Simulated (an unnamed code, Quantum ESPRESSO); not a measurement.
# Lattice dynamics of YB6 (Pm-3m) in two programs, part 3 of 4

Aim: the phonon dispersion of YB6 (Pm-3m), checked by a second program.

Quantum ESPRESSO 7.5; DFT LDA, scalar-relativistic, plane waves, PseudoDojo norm-conserving pseudopotentials.

So far, highest frequency (cm⁻¹): step 7 (interpolated phonon bands) 1389. The relaxed cell has a = 4.041 Å (conventional setting).

The database entry behind the starting cell differs from later determinations by our own check (about 0.3 % long, ideal inner coordinate), so it need not match the best structure at ambient conditions.

**10. Sum rules set otherwise: a sum rule for molecules or wires on a crystal**

This rule also removes rotations, which suits molecules and not a crystal; it is tried to see the harm.

dynmat.in reads:

```
&input
   fildyn = 'x.dyn1'
   asr = 'zero-dim'
   fileig = 'dynmat.eig'
/
```

Started as:

```console
dynmat.x -in dynmat.in > dynmat.out
```

Numbers of over 12 decimals in the logs are rounded to 6 here.

What it wrote:

```text
[banner, memory and clock lines left out]
Program DYNMAT v.7.5

     Reading Dynamical Matrix from file x.dyn1
     ...Force constants read
     ...epsilon and Z* not read (not found on file)
     Acoustic Sum Rule: || Z*(ASR) - Z*(orig)|| =    0.000000E+00
     Acoustic Sum Rule: ||dyn(ASR) - dyn(orig)||=    3.680542E-01
     A direction for q was not specified:TO-LO splitting will be absent

     Polarizability (A^3 units)
     multiply by 1.000000 for Clausius-Mossotti correction
         0.000000    0.000000    0.000000
         0.000000    0.000000    0.000000
         0.000000    0.000000    0.000000

     IR activities are in (D/A)^2/amu units

# mode   [cm-1]    [THz]      IR
    1     -0.00   -0.0000    0.0000
    2     -0.00   -0.0000    0.0000
    3     -0.00   -0.0000    0.0000
    4      0.00    0.0000    0.0000
    5      0.00    0.0000    0.0000
    6      0.00    0.0000    0.0000
    7    111.27    3.3357    0.0000
    8    397.53   11.9176    0.0000
    9    397.53   11.9176    0.0000
   10    530.36   15.8997    0.0000
   11    530.36   15.8997    0.0000
   12    530.36   15.8997    0.0000
   13    732.16   21.9495    0.0000
   14    732.16   21.9495    0.0000
   15    732.16   21.9495    0.0000
   16    897.92   26.9191    0.0000
   17    897.95   26.9199    0.0000
   18    897.95   26.9199    0.0000
   19   1223.66   36.6843    0.0000
   20   1223.66   36.6843    0.0000
   21   1389.08   41.6437    0.0000

[end of the log left out, with the tail of the file of modes that dynmat.x writes under the same name]
```

The run ended normally, but on settings that are not sound.

The fault: a sum rule for molecules or wires on a crystal; 3 optical modes are projected out to zero frequency, as if they were rotations.

For a crystal the rule has to be 'simple' or 'crystal'.

Zone-centre frequencies as printed; negative means imaginary. Modes:

| mode | frequency (cm⁻¹) |
| --- | --- |
| 1 | 0 |
| 2 | 0 |
| 3 | 0 |
| 4 | 0 |
| 5 | 0 |
| 6 | 0 |
| 7 | 111.3 |
| 8 | 397.5 |
| 9 | 397.5 |
| 10 | 530.4 |
| 11 | 530.4 |
| 12 | 530.4 |
| 13 | 732.2 |
| 14 | 732.2 |
| 15 | 732.2 |
| 16 | 897.9 |
| 17 | 898 |
| 18 | 898 |
| 19 | 1224 |
| 20 | 1224 |
| 21 | 1389 |

**11. Sum rules set otherwise (asr no)**

Without the rule the raw error of the acoustic modes shows.

dynmat.in reads:

```
&input
   fildyn = 'x.dyn1'
   asr = 'no'
   fileig = 'dynmat.eig'
/
```

Started as:

```console
dynmat.x -in dynmat.in > dynmat.out
```

What it wrote:

```text
[banner, memory and clock lines left out]
Program DYNMAT v.7.5

     Reading Dynamical Matrix from file x.dyn1
     ...Force constants read
     ...epsilon and Z* not read (not found on file)
     A direction for q was not specified:TO-LO splitting will be absent

     Polarizability (A^3 units)
     multiply by 1.000000 for Clausius-Mossotti correction
         0.000000    0.000000    0.000000
         0.000000    0.000000    0.000000
         0.000000    0.000000    0.000000

     IR activities are in (D/A)^2/amu units

# mode   [cm-1]    [THz]      IR
    1      1.02    0.0306    0.0000
    2      1.02    0.0306    0.0000
    3      1.02    0.0306    0.0000
    4    111.26    3.3355    0.0000
    5    111.26    3.3355    0.0000
    6    111.26    3.3355    0.0000
    7    530.36   15.8997    0.0000
    8    530.36   15.8997    0.0000
    9    530.36   15.8997    0.0000
   10    557.68   16.7190    0.0000
   11    557.68   16.7190    0.0000
   12    557.68   16.7190    0.0000
   13    732.16   21.9495    0.0000
   14    732.16   21.9495    0.0000
   15    732.16   21.9495    0.0000
   16    897.92   26.9191    0.0000
   17    897.92   26.9191    0.0000
   18    897.92   26.9191    0.0000
   19   1223.66   36.6843    0.0000
   20   1223.66   36.6843    0.0000
   21   1389.08   41.6437    0.0000

[end of the log left out, with the tail of the file of modes that dynmat.x writes under the same name]
```

Zone-centre frequencies as printed; negative means imaginary. Modes:

| mode | frequency (cm⁻¹) |
| --- | --- |
| 1 | 1.02 |
| 2 | 1.02 |
| 3 | 1.02 |
| 4 | 111.3 |
| 5 | 111.3 |
| 6 | 111.3 |
| 7 | 530.4 |
| 8 | 530.4 |
| 9 | 530.4 |
| 10 | 557.7 |
| 11 | 557.7 |
| 12 | 557.7 |
| 13 | 732.2 |
| 14 | 732.2 |
| 15 | 732.2 |
| 16 | 897.9 |
| 17 | 897.9 |
| 18 | 897.9 |
| 19 | 1224 |
| 20 | 1224 |
| 21 | 1389 |

Against the first rule no mode moves by more than 1.1 cm⁻¹.

**12. The dispersion under another sum rule (asr simple)**

The sum rule corrects the force constants themselves, so it can shift branches at any wavevector, low ones most.

matdyn.in reads:

```
&input
   asr = 'simple'
   flfrc = 'x.fc'
   flfrq = 'x.freq'
   flvec = 'x.modes'
   q_in_band_form = .true.
   q_in_cryst_coord = .true.
/
8
  0.0000000   0.0000000   0.0000000   8  ! GAMMA
  0.0000000   0.5000000   0.0000000   8  ! X
  0.5000000   0.5000000   0.0000000   8  ! M
  0.0000000   0.0000000   0.0000000   8  ! GAMMA
  0.5000000   0.5000000   0.5000000   8  ! R
  0.0000000   0.5000000   0.0000000   1  ! X
  0.5000000   0.5000000   0.5000000   8  ! R
  0.5000000   0.5000000   0.0000000   1  ! M
```

Started as:

```console
matdyn.x -in matdyn.in > matdyn.out
```

What it wrote:

```text
[banner, memory and clock lines left out]
Program MATDYN v.7.5

 mass for atomic type   1 not given; uses mass from file x.fc
 mass for atomic type   2 not given; uses mass from file x.fc
     Message from routine matdyn:
     Z* not found in file x.fc, TO-LO splitting at q=0 will be absent!
     Message from routine matdyn:
     Z* not found in file x.fc, TO-LO splitting at q=0 will be absent!

Note: The following floating-point exceptions are signalling: IEEE_UNDERFLOW_FLAG
```

Numbers from this step:

* lowest frequency on the path: -34.15 cm⁻¹

At the labelled points the branches move by no more than 0.1 cm⁻¹.

**13. A changed mass**

Force constants don't depend on the masses, so an isotope effect costs no new response.

matdyn.in reads:

```
&input
   asr = 'crystal'
   flfrc = 'x.fc'
   flfrq = 'x.freq'
   flvec = 'x.modes'
   q_in_band_form = .true.
   q_in_cryst_coord = .true.
   amass(1) = 88.906
   amass(2) = 21.62
/
8
  0.0000000   0.0000000   0.0000000   8  ! GAMMA
  0.0000000   0.5000000   0.0000000   8  ! X
  0.5000000   0.5000000   0.0000000   8  ! M
  0.0000000   0.0000000   0.0000000   8  ! GAMMA
  0.5000000   0.5000000   0.5000000   8  ! R
  0.0000000   0.5000000   0.0000000   1  ! X
  0.5000000   0.5000000   0.5000000   8  ! R
  0.5000000   0.5000000   0.0000000   1  ! M
```

Started as:

```console
matdyn.x -in matdyn.in > matdyn.out
```

What it wrote:

```text
[banner, memory and clock lines left out]
Program MATDYN v.7.5

 Norm of the difference between old and new effective charges:    0.000000

 Norm of the difference between old and new force-constants:   2.84634e-06

     Message from routine matdyn:
     Z* not found in file x.fc, TO-LO splitting at q=0 will be absent!
     Message from routine matdyn:
     Z* not found in file x.fc, TO-LO splitting at q=0 will be absent!

Note: The following floating-point exceptions are signalling: IEEE_UNDERFLOW_FLAG
```

Read from the output:

```
lowest frequency on the path : -34.12 cm⁻¹
```

Matdyn.x, sum rule crystal. The phonon branches at the labelled points (cm⁻¹):

| point | branch 1 | branch 2 | branch 3 | branch 4 | branch 18 | branch 19 | branch 20 | branch 21 |
| --- | --- | --- | --- | --- | --- | --- | --- | --- |
| Γ | 0 | 0 | 0 | 94 | 635 | 865 | 865 | 982 |
| halfway | 44 | 56 | 56 | 108 | 653 | 865 | 871 | 967 |
| X | -34 | 64 | 64 | 150 | 667 | 864 | 882 | 947 |
| halfway | 32 | 56 | 60 | 162 | 680 | 872 | 884 | 934 |
| M | 47 | 57 | 57 | 118 | 692 | 886 | 886 | 913 |
| halfway | 52 | 52 | 58 | 127 | 668 | 869 | 874 | 953 |
| Γ | 0 | 0 | 0 | 94 | 635 | 865 | 865 | 982 |
| halfway | 52 | 53 | 53 | 194 | 684 | 876 | 876 | 940 |
| R | 46 | 46 | 46 | 112 | 716 | 894 | 894 | 894 |
| halfway | 43 | 53 | 54 | 185 | 696 | 878 | 887 | 922 |
| X | -34 | 64 | 64 | 150 | 667 | 864 | 882 | 947 |
| jump to R | 46 | 46 | 46 | 112 | 716 | 894 | 894 | 894 |
| halfway | 46 | 52 | 52 | 115 | 707 | 890 | 890 | 904 |
| M | 47 | 57 | 57 | 118 | 692 | 886 | 886 | 913 |

The top of the path falls from 1389 to 982 cm⁻¹, a ratio of 0.71; a mode of that atom alone would give 0.71.

**14. Cross-check with the unnamed code**

A second program on the same cell, potentials, cutoff and meshes tests the implementation of the phonon response, not its convergence. Its k mesh is centred on Γ.

This step: DFT LDA, scalar-relativistic, plane waves, PseudoDojo norm-conserving pseudopotentials (unnamed code).

input.yaml reads:

```yaml
crystal:
  lattice:
    - [4.041305318, 0.0, 0.0]
    - [0.0, 4.041305318, 0.0]
    - [0.0, 0.0, 4.041305318]
  atoms:
    - { symbol: "Y", position: [0.0, 0.0, 0.0] }
    - { symbol: B, position: [0.1990044994, 0.5, 0.5] }
    - { symbol: B, position: [0.5, 0.1990044994, 0.5] }
    - { symbol: B, position: [0.8009955006, 0.5, 0.5] }
    - { symbol: B, position: [0.5, 0.8009955006, 0.5] }
    - { symbol: B, position: [0.5, 0.5, 0.1990044994] }
    - { symbol: B, position: [0.5, 0.5, 0.8009955006] }
kpoints:
  mp_grid: { grid: [6, 6, 6] }
hamiltonian:
  xc: lda
  pseudopotentials: { kind: nc, accuracy: standard }
scf:
  occupations: { method: cold, width: 0.27211 }
output:
  eigenvalues: true
basis:
  ecutwfc: 1034.033
phonons:
  method: dfpt
  qmesh: [2, 2, 2]
  temperatures: { t_max: 1000, t_step: 50 }
  qpath:
    path:
      - [[0.0, 0.0, 0.0], [0.0, 0.5, 0.0], [0.5, 0.5, 0.0], [0.0, 0.0, 0.0], [0.5, 0.5, 0.5], [0.0, 0.5, 0.0]]
      - [[0.5, 0.5, 0.5], [0.5, 0.5, 0.0]]
    npoints: 12
```

Started as:

```console
dft run input.yaml --threads 8 --pin off --max-ram 16384MiB --backend cpu --events-out ev --progress --plain --runs-dir out
```

What it wrote:

```text
Engine: dft, aarch64-unknown-linux-gnu
Pseudopotentials: kind: nc
Pseudopotential: Y, nc, valence charge 11, recommended cutoff 979.609905 eV (normal), Y.nc.paw (PseudoDojo's, or run here from an input of PseudoDojo's; its table is named by hamiltonian.pseudopotentials.accuracy)
Pseudopotential: B, nc, valence charge 3, recommended cutoff 1034.032677 eV (normal), B.nc.paw (PseudoDojo's, or run here from an input of PseudoDojo's; its table is named by hamiltonian.pseudopotentials.accuracy)
Functional definition: SPW92
  exchange = slater_x
  correlation = pw_c
Crystal: 7 atoms, lattice volume = 66.003 Å³
Basis set: ecut = 1034.033 eV, 4945 PW (Γ), exchange–correlation on 90×90×90 points (8 copies of the dense FFT grid, shifted against one another)
Bands: 22, of which v1, the nominal top of the filled ones, is band 15 counted from 1 (14 counted from 0)
Symmetry: 48 space group operations
k-points: 20 of 216
Non-local potential: Y, projectors of the file, l = 0: 2, l = 1: 2, l = 2: 2
Non-local potential: B, projectors of the file, l = 0: 2, l = 1: 2
Initial density: superposition of atomic densities (chi_scale 0.1, normalization cell, long waves kept (reshape's long-wave potential 0.00 eV rms))
Initial wavefunctions: pseudopotential atomic-orbital guess
Functional: x = slater, c = lda
SCF iter   1: F=—  HF=-1602.333046 eV  |F-HF|=—  |Δ(HF+E_count)|=         —  Δρ=9.55e-2  dr2=1.35e1  ethr=3.10e-3  ⟨swp⟩=6.0  Hψ=2452  notcnv=0
preconditioner: auto → Kerker (q_TF=auto, 2.379 Å⁻¹)  [metal: Δε(μ)=0.159 eV  Ē_g=14.824 eV  σ=0.272 eV  W_gap=0.31  n_scr=18 (ndim 8)  ℏωp=23.7 eV  f_vac=0.000  D(μ)=1.20/eV (n_scr^D=6)]
SCF iter   2: F=—  HF=-1599.321425 eV  |F-HF|=—  |Δ(HF+E_count)|=    3.01e0  S|Δr|=    0.00e0  Δρ=5.56e-2  dr2=5.17e0  ethr=3.10e-3  ⟨swp⟩=3.0  Hψ=992  notcnv=0  defer=32
SCF iter   3: F=—  HF=-1597.603703 eV  |F-HF|=—  |Δ(HF+E_count)|=    1.72e0  S|Δr|=    0.00e0  Δρ=8.93e-3  dr2=3.90e-2  ethr=3.10e-3  ⟨swp⟩=3.8  Hψ=1035  notcnv=0  defer=34
SCF iter   4: F=—  HF=-1597.598154 eV  |F-HF|=—  |Δ(HF+E_count)|=   5.55e-3  S|Δr|=    0.00e0  Δρ=2.19e-3  dr2=8.64e-3  ethr=1.34e-4  ⟨swp⟩=2.8  Hψ=833  notcnv=0  defer=32
SCF iter   5: F=—  HF=-1597.596067 eV  |F-HF|=—  |Δ(HF+E_count)|=   2.09e-3  S|Δr|=    0.00e0  Δρ=5.36e-4  dr2=5.86e-4  ethr=2.98e-5  ⟨swp⟩=1.9  Hψ=486  notcnv=0  defer=32
SCF iter   6: F=—  HF=-1597.595929 eV  |F-HF|=—  |Δ(HF+E_count)|=   1.38e-4  S|Δr|=    0.00e0  Δρ=4.76e-5  dr2=2.45e-6  ethr=2.02e-6  ⟨swp⟩=2.1  Hψ=539  notcnv=0  defer=32
SCF iter   7: F=—  HF=-1597.595905 eV  |F-HF|=—  |Δ(HF+E_count)|=   2.40e-5  S|Δr|=    0.00e0  Δρ=9.29e-6  dr2=3.98e-8  ethr=8.44e-9  ⟨swp⟩=2.2  Hψ=703  notcnv=0  defer=32
SCF iter   8: F=—  HF=-1597.595905 eV  |F-HF|=—  |Δ(HF+E_count)|=   3.37e-9  S|Δr|=    0.00e0  Δρ=1.33e-6  dr2=1.30e-9  ethr=1.37e-10  ⟨swp⟩=2.1  Hψ=633  notcnv=0  defer=32
SCF iter   9: F=—  HF=-1597.595905 eV  |F-HF|=—  |Δ(HF+E_count)|=  1.87e-10  S|Δr|=    0.00e0  Δρ=2.13e-7  dr2=3.37e-11  ethr=4.47e-12  ⟨swp⟩=2.3  Hψ=671  notcnv=0  defer=32
SCF iter  10: F=-1597.595905 eV  HF=-1597.595905 eV  |F-HF|=6.82e-13  |Δ(HF+E_count)|=  7.50e-12  S|Δr|=    0.00e0  Δρ=4.88e-8  dr2=1.26e-12  ethr=1.00e-12  ⟨swp⟩=14.9  Hψ=3185  notcnv=0
SCF 1 converged in 10 iterations: F = -1597.595905 eV  dr2 = 1.26e-12
phonons: the bands overlap, so this run is a metal and interpolates without the dipole-dipole term. If the crystal is really an insulator or semiconductor, its LO-TO splitting is missing
NSCF: frozen V_eff on 20 k-points
WARN: eigensolver did not converge in 3 slots of this pass, the one above among them; of largest residual over every band (k=13): 1 band(s) unlocked (lowest unlocked band 21, counted from 0; max residual 7.48e-4 eV among the unlocked bands, 7.48e-4 eV over every band); of lowest unlocked band (k=2): band 21
NSCF: frozen V_eff on 64 k-points
DFPT response loops at q = (0, 0, 0) (fractional): preconditioner auto → Kerker (q_TF=auto, 2.379 Å⁻¹) (partly filled bands, converged f_vac=0.000); β = 1.00, the filter's whole step (`scf.mixing.beta` (0.50) is not read by the response loops under this deck's `scf.mixing.preconditioner`; to damp them name `kerker` or `kerker_dos`, under which they read `scf.mixing.beta`, and type it under 1.00, their step now; both keys bind the ground state too); Broyden in place of MSR1
NSCF: frozen V_eff on 160 k-points
DFPT response loops at q = (0, 0, -0.5) (fractional): mixed as the last ones told, above
NSCF: frozen V_eff on 160 k-points
DFPT response loops at q = (0, -0.5, -0.5) (fractional): mixed as the last ones told, above
NSCF: frozen V_eff on 128 k-points
DFPT response loops at q = (-0.5, -0.5, -0.5) (fractional): mixed as the last ones told, above
SCF converged after 10 iterations
Stability not checked: this state was not tested for a lower state beside it, because cold or Methfessel-Paxton smearing, or corrected tetrahedra, fill the levels in a way that the test cannot read (fill_not_monotonic; see scf.lower_state_search)
Free energy (F): -1597.595905 eV
Harris-Foulkes:  -1597.595905 eV  (|F-HF|=6.82e-13)
Internal energy: -1597.590844 eV  (E = F + TS)
E sigma→0 (E₀):  -1597.594218 eV
Entropy (-TS):   -0.005061 eV (-0.723 meV/atom)
Fermi energy:    11.901089 eV
--- Per-component energies (eV) ---
  E_band       = -32.948836
  E_kinetic    = 666.126322
  E_local      = -748.064587  (includes V_loc(G=0)·N_el)
  E_nonlocal   = 116.051376
  E_hartree    = 184.404872
  E_xc         = -421.979814
  E_vxc        = -435.871680  (∫ρ·V_xc dr)
  E_ewald      = -1394.129012
  E_smearing   = -0.005061  (= −TS)
  E_closure    = 0.000000  (closes the sum)
  Σ components = -1597.595905   (vs F -1597.595905, Δ=0.00e0)
--- Band table (eV; the first three rows and the last of 20) ---
  k-point 0: bands = [... 11 lower, 9.8085, 9.8085, 9.8085, 12.9048, 12.9048, 12.9830, 12.9830, 12.9830, ... 3 higher]
  k-point 1: bands = [... 11 lower, 9.1258, 9.1258, 9.9445, 11.0948, 13.1638, 13.7460, 13.7460, 14.5797, ... 3 higher]
  k-point 2: bands = [... 11 lower, 8.2271, 8.2271, 9.7015, 10.2751, 13.3809, 13.3809, 13.7904, 13.8032, ... 3 higher]
  k-point 19: bands = [... 11 lower, 9.2451, 9.2451, 9.2451, 14.6080, 14.7801, 14.7801, 15.1487, 15.1487, ... 3 higher]
--- Phonons (Γ-DFPT): 3 representative perturbations + reference (Σ response iterations 9) ---
  ASR residual: 9.128e-5 → 0.000e0 eV/Å²; symmetrization residual: 3.633e-7 eV/Å²
  ASR residual per site (eV/Å²): 9.13e-5 1.10e-5 1.10e-5 1.10e-5 1.10e-5 1.10e-5 1.10e-5
  Γ frequencies (cm⁻¹): 0.00 0.00 0.00 111.26 111.26 111.26 530.36 530.36 530.36 557.68 557.68 557.68 732.16 732.16 732.16 897.92 897.92 897.92 1223.66 1223.66 1389.08
--- Phonons (arbitrary-q DFPT): 4 irreducible q on the 2×2×2 mesh ---
  q = [0.0000, 0.0000, 0.0000] (star 1, of the zone-centre solve; hermiticity 1.68e-8, symmetrization 1.15e-15): 0.00 0.00 0.00 111.26 111.26 111.26 530.36 530.36 530.36 557.68 557.68 557.68 732.16 732.16 732.16 897.92 897.92 897.92 1223.66 1223.66 1389.08
  q = [0.0000, 0.0000, -0.5000] (star 3, 7 solved perturbations in 400 linear systems a pass and spin channel, the states on 80 of 216 k-point pairs; hermiticity 2.16e-8, symmetrization 3.79e-14, the responses' own estimated error 2.9e-5 eV/Å²): -34.20 64.15 64.15 212.13 212.13 385.21 385.21 457.67 538.35 553.28 564.37 564.37 732.40 753.18 753.18 854.51 943.90 943.90 1222.23 1246.57 1339.53
  q = [0.0000, -0.5000, -0.5000] (star 3, 7 solved perturbations in 400 linear systems a pass and spin channel, the states on 80 of 216 k-point pairs; hermiticity 1.42e-8, symmetrization 2.04e-14, the responses' own estimated error 3.2e-5 eV/Å²): 46.51 56.57 56.57 166.18 268.70 398.48 398.48 493.04 493.04 600.32 600.32 602.46 747.53 747.53 764.27 786.37 924.79 978.24 1253.04 1253.04 1291.16
  q = [-0.5000, -0.5000, -0.5000] (star 1, 3 solved perturbations in 144 linear systems a pass and spin channel, the states on 64 of 216 k-point pairs; hermiticity 6.24e-9, symmetrization 3.58e-14, the responses' own estimated error 2.9e-5 eV/Å²): 46.11 46.11 46.11 158.45 158.45 158.45 602.00 602.00 602.00 613.29 613.29 613.29 740.88 740.88 740.88 780.93 780.93 1011.92 1264.30 1264.30 1264.30
  sum rule: each row above includes the acoustic sum rule's correction from the zone centre's row sums; it moved no ω² by more than (0.53 cm⁻¹)²
  mesh force constants: q→R imaginary residual 5.05e-19; ASR residual 9.128e-5 → 0.000e0 eV/Å²; symmetrization residual 6.395e-14 eV/Å²
  interpolated dispersion: 74 rows × 21 modes
  density of states and harmonic sums: on the 16×16×16 q-mesh, interpolated from the force constants of a 2×2×2 supercell (no non-analytic term)
  largest difference from the sums on the solved wave vectors: F 1.37e-1 eV, S 1.97e-4 and C_V 5.97e-5 eV/K
  zero-point energy: 0.797733 eV/cell   skipped modes (ω ≤ 0): 16, of them read as no rigid motion or as one in doubt: 13 (5.640e-2 modes/cell left out, lowest -34.20 cm⁻¹)   left out of the sums: 2.72e-3 of the cell's modes: C_V's classical limit lies that fraction below 3 k_B per atom; for a crystal, a wire or a layer, F and S can be off by more, and a phonons.interpolated_qmesh denser along its periods is the remedy for the sampling
```

It took 84 s on 8 threads; peak memory 1.2 GiB; 10 min of CPU time.

This step gave:

```
sum-rule residual before enforcement                               : 9.13e-5 eV/Å²
lowest frequency on the path                                       : -34.20 cm⁻¹
share of modes beyond 3i cm⁻¹ on the dense interpolated mesh       : 0.0025
lowest mode on the q mesh (acoustic ones at the zone centre apart) : -34.2 cm⁻¹
```

(Part 3 of 4 ends here.)

[Host names and launcher messages were left out of these logs when they were recorded.]

[Logs are printed without paths, hosts, clocks, repeated set-up lines and the standing remarks that a program may print on its own settings, such as how far it seeks lower states.]

[Hosts, paths, dates, database ids (printed as entryN), source tags and the programs' standing remarks are cut or masked in the printed files.]
